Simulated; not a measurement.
# 1T-CaBr2 bilayer (AA) in a perpendicular field, part 2 of 3

Wanted: the out-of-plane response of the 1T-CaBr2 bilayer (AA). A positive field points along +c.

Plane-wave DFT, r2SCAN-D4, built-in PAW.

So far. Step 2 (Relaxing the slab): The lattice constant a goes from 4.270 to 4.234 Å.

## (3) Single point, field 0

A sawtooth potential applies the field, turning back in the middle of the vacuum. With the dipole correction the typed value is the field outside the slab. The induced dipole is small, so the SCF threshold is tight.

The cell differs from the one that the last finished run ended in (c 49.448 → 27.472 Å).

input.yaml

```yaml
crystal:
  lattice:
    - [4.2340695753, 0.0, 0.0]
    - [-2.1170347876, 3.6668118136, 0.0]
    - [0.0, 0.0, 27.4715870909]
  atoms:
    - { symbol: Br, position: [0.6666666667, 0.3333333333, 0.3276112141] }
    - { symbol: Ca, position: [0.0, 0.0, 0.3844506934] }
    - { symbol: Br, position: [0.3333333333, 0.6666666667, 0.4412225538] }
    - { symbol: Br, position: [0.6666666667, 0.3333333333, 0.5587774462] }
    - { symbol: Ca, position: [0.0, 0.0, 0.6155493066] }
    - { symbol: Br, position: [0.3333333333, 0.6666666667, 0.6723887859] }
kpoints:
  mp_grid: { grid: [12, 12, 1] }
  band_path:
    path: [[0, 0, 0], [0.5, 0, 0], [0.33333333, 0.33333333, 0], [0, 0, 0]]
    npoints: 16
hamiltonian:
  xc: r2scan
  dispersion: d4
scf:
  occupations: { method: fermi_dirac, width: 0.05 }
  convergence: { dr2_threshold: 1.0e-10 }
efield:
  axis: 3
  dipole_correction: true
  ramp_position: 0.97
  ramp_width: 0.06
  amplitude: 0
output:
  dos: { projected: true, e_range: [-6, 5] }
  bader: true
  write_potential: true
  write_density: true
  volumetric_format: npy
  elf: true
```

Launch:

```bash
$ dft run input.yaml --threads 4 --pin off --max-ram 12288MiB --backend cpu --events-out ev --progress --plain --runs-dir out
```

Numbers of over 12 decimals in the logs are rounded to 6 here.

The program printed:

```text
[...]
Crystal: 6 atoms, lattice volume = 426.511 Å³
Basis set: ecut = 500 eV, 10847 PW (Γ), exchange–correlation on 128×128×864 points (64 copies of the dense FFT grid, shifted against one another)
Bands: 30, of which v1, the nominal top of the filled ones, is band 24 counted from 1 (23 counted from 0)
Symmetry: 6 space group operations
k-points: 19 of 144 (time reversal used)
[...]
SCF iter   1: F=—  HF=-14828.944641 eV  |F-HF|=—  |Δ(HF+E_count)|=         —  Δρ=2.68e-3  dr2=6.78e-2  dr2_τ=1.78e-2  ethr=1.77e-3  p=0.000 e·Å  D=7.61e-14 V/Å  ΔV_dip=-0.00 eV  dr2_dipole=1.84e-8  V_vac-E_F(+/−)=5.07/5.07 eV  ⟨swp⟩=16.3  Hψ=4721  notcnv=0
efield: sawtooth ramp at fractional position 0.9700 (set: `efield.ramp_position`, or a place that a band, a saddle search or an elastic batch's reference lends), width 0.0600; the density the first Hamiltonian is built on has a dipole p = 0.000 e·Å; the dipole correction subtracts the counter field D = 7.61e-14 V/Å, which shifts the + side's vacuum level by -0.00 eV against the − side's; the planar-averaged density in the ramp window peaks in size at 5.8e-6 e/Å³
[...]
SCF iter   2: F=—  HF=-14829.017575 eV  |F-HF|=—  |Δ(HF+E_count)|=   7.29e-2  Δρ=9.60e-4  dr2=3.26e-3  dr2_τ=6.96e-4  ethr=1.41e-4  p=-0.000 e·Å  D=-3.46e-5 V/Å  ΔV_dip=0.00 eV  dr2_dipole=1.90e-8  V_vac-E_F(+/−)=5.14/5.14 eV  ⟨swp⟩=3.4  Hψ=1317  notcnv=0  defer=34
[...]
SCF iter   9: F=-14829.018531 eV  HF=-14829.018531 eV  |F-HF|=1.82e-11  |Δ(HF+E_count)|=  1.75e-10  Δρ=3.51e-8  dr2=6.57e-12  dr2_τ=7.22e-13  ethr=1.00e-12  p=0.000 e·Å  D=2.53e-8 V/Å  ΔV_dip=-0.00 eV  dr2_dipole=5.18e-15  V_vac-E_F(+/−)=5.12/5.12 eV  ⟨swp⟩=12.0  Hψ=2121  notcnv=0
SCF 1 converged in 9 iterations: F = -14829.018531 eV  dr2 = 6.57e-12
[...]
NSCF: frozen V_eff on 49 k-points
efield: sawtooth ramp at fractional position 0.9700 (kept from the solve that this one continues, or follows in the run), width 0.0600; the density the first Hamiltonian is built on has a dipole p = 0.000 e·Å; the dipole correction subtracts the counter field D = 2.53e-8 V/Å, which shifts the + side's vacuum level by -0.00 eV against the − side's; the planar-averaged density in the ramp window peaks in size at 5.8e-8 e/Å³
[...]
SCF converged after 9 iterations
Free energy (F): -14829.018531 eV
[...]
Internal energy: -14829.018531 eV  (E = F + TS)
E sigma→0 (E₀):  -14829.018531 eV
Fermi energy:    -0.790853 eV
Dipole field:    D = -0.000000 V/Å  (p = -0.000000 e·Å, saw-weighted, corrected)
Work function:   Φ+ = 5.1237 eV   Φ− = 5.1237 eV
Levels:          The Fermi level and band energies are counted from a zero that moves with the ramp; work functions are not
[...]
--- Band table (eV; the first three rows and the last of 19) ---
  k-point 0: bands = [... 20 lower, -3.6932, -3.6380, -3.6380, -3.5108, 2.3147, 2.6302, 2.6837, 2.6837, ... 2 higher]
  k-point 1: bands = [... 20 lower, -3.7607, -3.7334, -3.6718, -3.4832, 2.4841, 2.6011, 2.6687, 2.7608, ... 2 higher]
  k-point 2: bands = [... 20 lower, -3.8384, -3.7639, -3.7604, -3.4976, 2.3808, 2.4622, 2.9685, 2.9944, ... 2 higher]
  k-point 18: bands = [... 20 lower, -4.2547, -4.2547, -4.0446, -4.0446, 2.9017, 3.0791, 3.1658, 3.1658, ... 2 higher]
--- Bader charges: 6 sites ---
  site symbol  charge [e]  shift [e]
     0     Br     -0.7826     0.0001
     1     Ca      1.5646     0.0002
     2     Br     -0.7821     0.0001
     3     Br     -0.7821     0.0001
     4     Ca      1.5646     0.0002
     5     Br     -0.7826     0.0001
  estimated error of the sums over rays = 4.1e-4 e
```

Run time: 41 s. Hardware: 4 threads of Arm Neoverse V1, shared host; peak memory 1.5 GiB; 2.7 min of CPU time.

Numbers from this step:

- dipole along the normal: -9.66e-8 e·Å
- gap along the path: 5.328 eV
- smallest direct gap along the path: 5.733 eV
- ionisation energy, upper face: 7.812 eV
- electron affinity, upper face: 2.484 eV
- gap, the smaller of path and mesh: 5.328 eV

Running mean over a fixed 2.7 Å (it still follows the layers) of the planar mean; the ramp of the sawtooth is left out. Table of electron's electrostatic potential energy less the Fermi level by z:

```csv
z (Å),electron's electrostatic potential energy less the Fermi level (eV)
4,5.12
5,5.12
6,5.10
7,4.60
8,0.760
9,-2.76
10,-5.40
11,-5.31
12,-3.29
13,0.108
14,1.58
15,-1.48
16,-5.19
17,-5.06
18,-4.68
19,-0.904
20,3.13
21,5.03
22,5.12
23,5.12
24,5.12
```

The density of states has structure finer than the step of the table below, so its rows give means over 0.25 eV, whole bins alone (the curve runs from -6 to 3.18 eV). Peaks (eV: height): -4.430: 31.7, -4.240: 21.2, -3.820: 18.6, -3.630: 30.3, -3.570: 53.1, -3.490: 31.2, -3.380: 34.2.

The density of states by energy, zero at the Fermi level of the run, which the smearing sets inside the gap; means over each step:

```csv
energy (eV),density of states (states/eV a cell)
-5.25,0
-5.00,0.0675
-4.75,6.18
-4.50,14.6
-4.25,7.29
-4.00,4.97
-3.75,14.9
-3.50,22.9
-3.25,14.3
-3.00,10.3
-2.75,2.78
-2.50,0
-2.25,0
-2.00,0
-1.75,0
-1.50,0
-1.25,0
-1.00,0
-0.75,0
-0.50,0
-0.25,0
0.00,0
0.25,0
0.50,0
0.75,0
1.00,0
1.25,0
1.50,0
1.75,0
2.00,0
2.25,0
2.50,0
2.75,2.46
3.00,4.58
```

Projected DOS per atom over height of the atomic layer and energy from the Fermi level. Layers: Br Ca Br Br Ca Br from below.

Ten even steps from '_' (0.00 states/eV) to '@' (4.02 states/eV), each cell a mean:
```
____________
____________
____________
____________
____________
____________
____________
____________
____________
____________
____________
____________
____________
____________
--__====__--
@@__@@@@__@@
@@__%%%%__@@
==__----__==
++..####..++
____________
____________
____________
```
Columns: height of the atomic layer (Å) from 9 to 18.5 (not evenly spaced); rows upwards: energy from the Fermi level (eV) from -5.96 to 3.13.

Electronic bands along the path, in eV, zero at the Fermi level of the run, which the smearing sets inside the gap:

```csv
point,band 21,band 22,band 23,band 24,band 25,band 26,band 27,band 28
Γ,-2.90,-2.85,-2.85,-2.72,3.11,3.42,3.47,3.47
halfway,-3.18,-3.10,-2.97,-2.80,2.98,3.08,4.04,4.04
M,-3.44,-3.39,-3.30,-3.17,2.64,2.75,4.41,4.46
halfway,-3.44,-3.41,-3.25,-3.21,3.06,3.14,4.20,4.27
K,-3.46,-3.46,-3.25,-3.25,3.69,3.87,3.96,3.96
halfway,-3.30,-3.23,-2.96,-2.87,3.32,3.34,3.52,3.60
Γ,-2.90,-2.85,-2.85,-2.72,3.11,3.42,3.47,3.47
```

Electrostatic potential energy in the ca plane at fractional y = 0.000, with atoms of Ca within 0.2 Å of it. With pseudopotentials it is smooth inside the atoms' cores, unlike the true potential.

Ten even steps from '0' (-45 eV) to '9' (4 eV), each cell a mean:
```
99999999999999999999985000278999999999861001
99999999999999999999987422588999999999875224
99999999999999999999998777889999999999988777
99999999999999999999999888999999999999999888
99999999999999999999999999999999999999999999
99999999999999999999999999999999999999999999
99999999999999999999999999999999999999999999
99999999999999999999998888899999999999998888
99999999999999999999987655789999999999987556
99999999999999999999986200478999999999873002
99999999999999999999874000168999999999851000
```
Columns run along c (16.0 Å, from fractional 0.06 to 0.65 of the cell; values clipped at the 3rd and 97th percentile), rows up along a (4.2 Å). Atoms in or near the plane, at fractional coordinates: Ca at (0.38, 0.00), Ca at (0.62, 0.00).

Valence density in the ca plane at fractional y = 0.000, with atoms of Ca within 0.2 Å of it. It is the smooth field of the valence electrons, not physical close to the nuclei.

Values in e/Å³, 6 rows by 16 columns, each cell a mean:
```
0.0 0.0 0.0 0.0 0.0 0.0 0.0 0.1 2.1 2.1 0.1 0.0 0.0 0.0 1.0 3.2
0.0 0.0 0.0 0.0 0.0 0.0 0.0 0.1 0.2 0.2 0.1 0.0 0.0 0.1 0.1 0.2
0.0 0.0 0.0 0.0 0.0 0.0 0.1 0.2 0.1 0.1 0.2 0.1 0.0 0.2 0.1 0.1
0.0 0.0 0.0 0.0 0.0 0.0 0.1 0.2 0.1 0.1 0.2 0.1 0.0 0.2 0.1 0.1
0.0 0.0 0.0 0.0 0.0 0.0 0.0 0.1 0.4 0.4 0.1 0.0 0.0 0.1 0.2 0.6
0.0 0.0 0.0 0.0 0.0 0.0 0.0 0.1 2.9 2.9 0.1 0.0 0.0 0.0 1.4 4.3
```
Columns run along c (16.0 Å, from fractional 0.06 to 0.65 of the cell), rows up along a (4.2 Å). Atoms in or near the plane, at fractional coordinates: Ca at (0.38, 0.00), Ca at (0.62, 0.00).

ELF in the ca plane at fractional y = 0.000, with atoms of Ca within 0.2 Å of it. It is the smooth field of the valence electrons, not physical close to the nuclei.

Ten even steps from '0' (0.00) to '9' (0.85), each cell a mean:
```
00000000000000000000017999940000000000059999
00000000000000000001003899510110000011016997
00000000000000000235520132014542000245311231
00000000000000012467874100268874001478851001
00000000000000013678987301589885101689874103
00000000000000014688987301689985102689985114
00000000000000013578886201478875001588873002
00000000000000001356752000136753000367630000
00000000000000000012211476201221000122103674
00000000000000000000005999820000000000039999
00000000000000000000018999940000000000069999
```
Columns run along c (16.0 Å, from fractional 0.06 to 0.65 of the cell), rows up along a (4.2 Å). Atoms in or near the plane, at fractional coordinates: Ca at (0.38, 0.00), Ca at (0.62, 0.00).

The gap is 5.33 eV, with the valence edge 7.81 eV and the conduction edge 2.48 eV under the upper vacuum level.

## (4) Single point, field 0.03 V/Å

input.yaml: that of step 3 with these lines changed.

```diff
@@ -28,6 +28,4 @@
   ramp_width: 0.06
-  amplitude: 0
+  amplitude: 0.03
 output:
-  dos: { projected: true, e_range: [-6, 5] }
-  bader: true
   write_potential: true
@@ -35,2 +33 @@
   volumetric_format: npy
-  elf: true
```

The program printed:

```text
[...]
Crystal: 6 atoms, lattice volume = 426.511 Å³
Basis set: ecut = 500 eV, 10847 PW (Γ), exchange–correlation on 128×128×864 points (64 copies of the dense FFT grid, shifted against one another)
Bands: 30, of which v1, the nominal top of the filled ones, is band 24 counted from 1 (23 counted from 0)
Symmetry: 6 space group operations
k-points: 19 of 144 (time reversal used)
[...]
k-point 0: bands = [... 20 lower, -3.7096, -3.6213, -3.6213, -3.5087, 2.3109, 2.6329, 2.6618, 2.6618, ... 2 higher]
  k-point 1: bands = [... 20 lower, -3.7486, -3.7485, -3.6562, -3.4807, 2.4775, 2.5973, 2.6729, 2.7384, ... 2 higher]
  k-point 2: bands = [... 20 lower, -3.8515, -3.7627, -3.7502, -3.4940, 2.3684, 2.4744, 2.9448, 3.0180, ... 2 higher]
  k-point 18: bands = [... 20 lower, -4.2753, -4.2436, -4.0437, -4.0354, 2.8954, 3.0853, 3.1327, 3.1422, ... 2 higher]
[key lines of the parts left out:]
SCF converged after 9 iterations
Free energy (F): -14829.018847 eV
Fermi energy:    -0.793082 eV
Dipole field:    D = 0.008953 V/Å  (p = 0.021102 e·Å, saw-weighted, corrected)
```

Wall time 33 s (4 threads); peak memory 1.5 GiB; 2.2 min of CPU time.

The dipole is 0.0211 e·Å, and the gap 5.316 eV.

## (5) Single point, field -0.03 V/Å

input.yaml: that of step 4 with these lines changed.

```diff
@@ -28,3 +28,3 @@
   ramp_width: 0.06
-  amplitude: 0.03
+  amplitude: -0.03
 output:
```

The program printed:

```text
[...]
Crystal: 6 atoms, lattice volume = 426.511 Å³
Basis set: ecut = 500 eV, 10847 PW (Γ), exchange–correlation on 128×128×864 points (64 copies of the dense FFT grid, shifted against one another)
Bands: 30, of which v1, the nominal top of the filled ones, is band 24 counted from 1 (23 counted from 0)
Symmetry: 6 space group operations
k-points: 19 of 144 (time reversal used)
[...]
k-point 0: bands = [... 20 lower, -3.7096, -3.6213, -3.6213, -3.5087, 2.3109, 2.6329, 2.6618, 2.6618, ... 2 higher]
  k-point 1: bands = [... 20 lower, -3.7486, -3.7485, -3.6562, -3.4807, 2.4775, 2.5973, 2.6729, 2.7384, ... 2 higher]
  k-point 2: bands = [... 20 lower, -3.8515, -3.7627, -3.7502, -3.4940, 2.3684, 2.4744, 2.9448, 3.0180, ... 2 higher]
  k-point 18: bands = [... 20 lower, -4.2753, -4.2436, -4.0437, -4.0354, 2.8954, 3.0853, 3.1327, 3.1422, ... 2 higher]
[key lines of the parts left out:]
SCF converged after 9 iterations
Free energy (F): -14829.018847 eV
Fermi energy:    -0.793082 eV
Dipole field:    D = -0.008953 V/Å  (p = -0.021103 e·Å, saw-weighted, corrected)
```

It took 33 s on 4 threads; peak memory 1.4 GiB.

The dipole is -0.0211 e·Å, and the gap 5.316 eV.

## (6) Atoms held, field 0.15 V/Å

input.yaml: that of step 5 with these lines changed.

```diff
@@ -26,5 +26,5 @@
   dipole_correction: true
-  ramp_position: 0.97
-  ramp_width: 0.06
-  amplitude: -0.03
+  ramp_position: 0.96
+  ramp_width: 0.0801
+  amplitude: 0.15
 output:
```

The program printed:

```text
[...]
Crystal: 6 atoms, lattice volume = 426.511 Å³
Basis set: ecut = 500 eV, 10847 PW (Γ), exchange–correlation on 128×128×864 points (64 copies of the dense FFT grid, shifted against one another)
Bands: 30, of which v1, the nominal top of the filled ones, is band 24 counted from 1 (23 counted from 0)
Symmetry: 6 space group operations
k-points: 19 of 144 (time reversal used)
[...]
k-point 0: bands = [... 20 lower, -3.8361, -3.4872, -3.4872, -3.4619, 2.2331, 2.5267, 2.5267, 2.6817, ... 2 higher]
  k-point 1: bands = [... 20 lower, -3.8728, -3.6252, -3.5234, -3.4270, 2.3750, 2.5088, 2.6031, 2.7515, ... 2 higher]
  k-point 2: bands = [... 20 lower, -3.9692, -3.7940, -3.6202, -3.4237, 2.2452, 2.5936, 2.8089, 2.9256, ... 2 higher]
  k-point 18: bands = [... 20 lower, -4.2720, -4.2284, -3.9847, -3.9201, 2.7975, 2.9949, 3.0058, 3.1806, ... 2 higher]
[key lines of the parts left out:]
SCF converged after 10 iterations
Free energy (F): -14829.026446 eV
Fermi energy:    -0.813062 eV
Dipole field:    D = 0.044778 V/Å  (p = 0.105543 e·Å, saw-weighted, corrected)
```

Elapsed: 35 s, on 4 threads; peak memory 1.5 GiB; 2.3 min of CPU time.

The dipole is 0.106 e·Å, and the gap 5.142 eV.

## (7) Single point, field 0.25 V/Å

input.yaml: that of step 6 with these lines changed.

```diff
@@ -28,3 +28,3 @@
   ramp_width: 0.0801
-  amplitude: 0.15
+  amplitude: 0.25
 output:
```

The program printed:

```text
[...]
Crystal: 6 atoms, lattice volume = 426.511 Å³
Basis set: ecut = 500 eV, 10847 PW (Γ), exchange–correlation on 128×128×864 points (64 copies of the dense FFT grid, shifted against one another)
Bands: 30, of which v1, the nominal top of the filled ones, is band 24 counted from 1 (23 counted from 0)
Symmetry: 6 space group operations
k-points: 19 of 144 (time reversal used)
[...]
k-point 0: bands = [... 20 lower, -3.9407, -3.3886, -3.3665, -3.3665, 2.1228, 2.4116, 2.4116, 2.7199, ... 2 higher]
  k-point 1: bands = [... 20 lower, -3.9746, -3.5085, -3.4025, -3.3460, 2.2586, 2.3960, 2.4880, 2.7969, ... 2 higher]
  k-point 2: bands = [... 20 lower, -3.9873, -3.7653, -3.4984, -3.3306, 2.1309, 2.6937, 2.6978, 2.8060, ... 2 higher]
  k-point 18: bands = [... 20 lower, -4.3226, -4.1154, -3.9104, -3.7878, 2.6903, 2.8792, 2.8914, 3.2831, ... 2 higher]
[key lines of the parts left out:]
SCF converged after 10 iterations
Free energy (F): -14829.040520 eV
Fermi energy:    -0.821105 eV
Dipole field:    D = 0.074638 V/Å  (p = 0.175925 e·Å, saw-weighted, corrected)
```

Run time: 35 s. Hardware: 4 threads; peak memory 1.4 GiB.

The dipole is 0.176 e·Å, and the gap 4.941 eV.

## (8) Atoms held, field -0.25 V/Å

input.yaml: that of step 7 with these lines changed.

```diff
@@ -28,4 +28,6 @@
   ramp_width: 0.0801
-  amplitude: 0.25
+  amplitude: -0.25
 output:
+  dos: { projected: true, e_range: [-6, 5] }
+  bader: true
   write_potential: true
@@ -33 +35,2 @@
   volumetric_format: npy
+  elf: true
```

The program printed:

```text
[...]
Crystal: 6 atoms, lattice volume = 426.511 Å³
Basis set: ecut = 500 eV, 10847 PW (Γ), exchange–correlation on 128×128×864 points (64 copies of the dense FFT grid, shifted against one another)
Bands: 30, of which v1, the nominal top of the filled ones, is band 24 counted from 1 (23 counted from 0)
Symmetry: 6 space group operations
k-points: 19 of 144 (time reversal used)
[...]
k-point 18: bands = [... 20 lower, -4.3221, -4.1149, -3.9099, -3.7873, 2.6907, 2.8797, 2.8919, 3.2836, ... 2 higher]
--- Bader charges: 6 sites ---
  site symbol  charge [e]  shift [e]
     0     Br     -0.7754     0.0001
     1     Ca      1.5646     0.0002
     2     Br     -0.7868     0.0001
     3     Br     -0.7773     0.0001
     4     Ca      1.5645     0.0002
     5     Br     -0.7896     0.0001
  estimated error of the sums over rays = 3.6e-4 e
[key lines of the parts left out:]
SCF converged after 10 iterations
Free energy (F): -14829.040520 eV
Fermi energy:    -0.820622 eV
Dipole field:    D = -0.074638 V/Å  (p = -0.175926 e·Å, saw-weighted, corrected)
```

Elapsed: 42 s, on 4 threads; peak memory 1.5 GiB; 2.7 min of CPU time.

The dipole is -0.176 e·Å, and the gap 4.941 eV.

## (9) Response, atoms held

This step: plane-wave DFT, r2SCAN-D4, built-in PAW; response to a field along the normal, atoms held.

The dipoles give the slope, and the difference of two potentials shows where the field is screened.

Numbers from this step:

- equivalent conductor thickness p/(ε₀AE): 8.199 Å
- distance between the outer atoms: 9.472 Å

The dipole of the cell by applied field:

```csv
applied field (V/Å),dipole of the cell (e·Å)
-0.250,-0.176
-0.030,-0.0211
0.000,0
0.030,0.0211
0.150,0.106
0.250,0.176
```

Local field over the applied field, running mean. From the potentials at -0.03 and 0.03 V/Å; running mean over 2.5 Å. The local field over applied field by z:

```csv
z (Å),local field over applied field
5,0.999
6,0.981
7,0.855
8,0.561
9,0.309
10,0.271
11,0.274
12,0.298
13,0.464
14,0.518
15,0.366
16,0.272
17,0.274
18,0.270
19,0.421
20,0.726
21,0.946
22,0.995
23,1.000
```

Electrons, planar mean, per unit field. Table of induced electron density by z:

```csv
z (Å),induced electron density (e/Å³ per V/Å)
4.5,1.3e-6
5.0,5.1e-6
5.5,2.0e-5
6.0,7.3e-5
6.5,2.6e-4
7.0,8.0e-4
7.5,0.00205
8.0,0.00336
8.5,0.00201
9.0,5.1e-4
9.5,-5.2e-4
10.0,-0.00133
10.5,-1.8e-4
11.0,0.00109
11.5,8.8e-4
12.0,-2.9e-4
12.5,-0.00155
13.0,-0.00298
13.5,-0.00130
14.0,0.00145
14.5,0.00300
15.0,0.00144
15.5,2.5e-4
16.0,-9.6e-4
16.5,-0.00104
17.0,2.6e-4
17.5,0.00136
18.0,4.3e-4
18.5,-5.6e-4
19.0,-0.00215
19.5,-0.00332
20.0,-0.00196
20.5,-7.6e-4
21.0,-2.4e-4
21.5,-6.8e-5
22.0,-1.8e-5
22.5,-4.7e-6
23.0,-1.2e-6
```

The smaller of the gaps on the path and on the k-mesh, counted as 0 under 0.03 eV; in a wide-gap layer a fall can come from a state in the tilted vacuum. The gap by applied field:

```csv
applied field (V/Å),gap (eV)
-0.250,4.94
-0.030,5.32
0.000,5.33
0.030,5.32
0.150,5.14
0.250,4.94
```

By hand: between -0.03 and 0.03 V/Å the dipole changes by 0.04221 e·Å, a slope of 0.7034 e·Å²/V. A perfect conductor of thickness t has p = ε₀AEt, so t = 180.95 × 0.7034 / 15.526 = 8.20 Å (e/ε₀ = 180.95 V·Å, A in Å²).

The induced dipole is that of a conductor 8.20 Å thick.

(Continued in part 3 of 3.)

[Logs are printed without paths, hosts, clocks, repeated set-up lines and the standing remarks that a program may print on its own settings, such as how far it seeks lower states.]

[Hosts, paths, dates, database ids (printed as entryN), source tags and the programs' standing remarks are cut or masked in the printed files.]

[Maps of the electrostatic potential energy from the program leave out the sawtooth potential of an applied field or a dipole correction, so their vacuum need not be flat; planar profiles and work functions include it.]

[The density of states shown here was stored with 400 of the rows of the run's finer table, so its peaks can read low, often by over a quarter, or be missed, and its means over a window can be off by a tenth or more.]
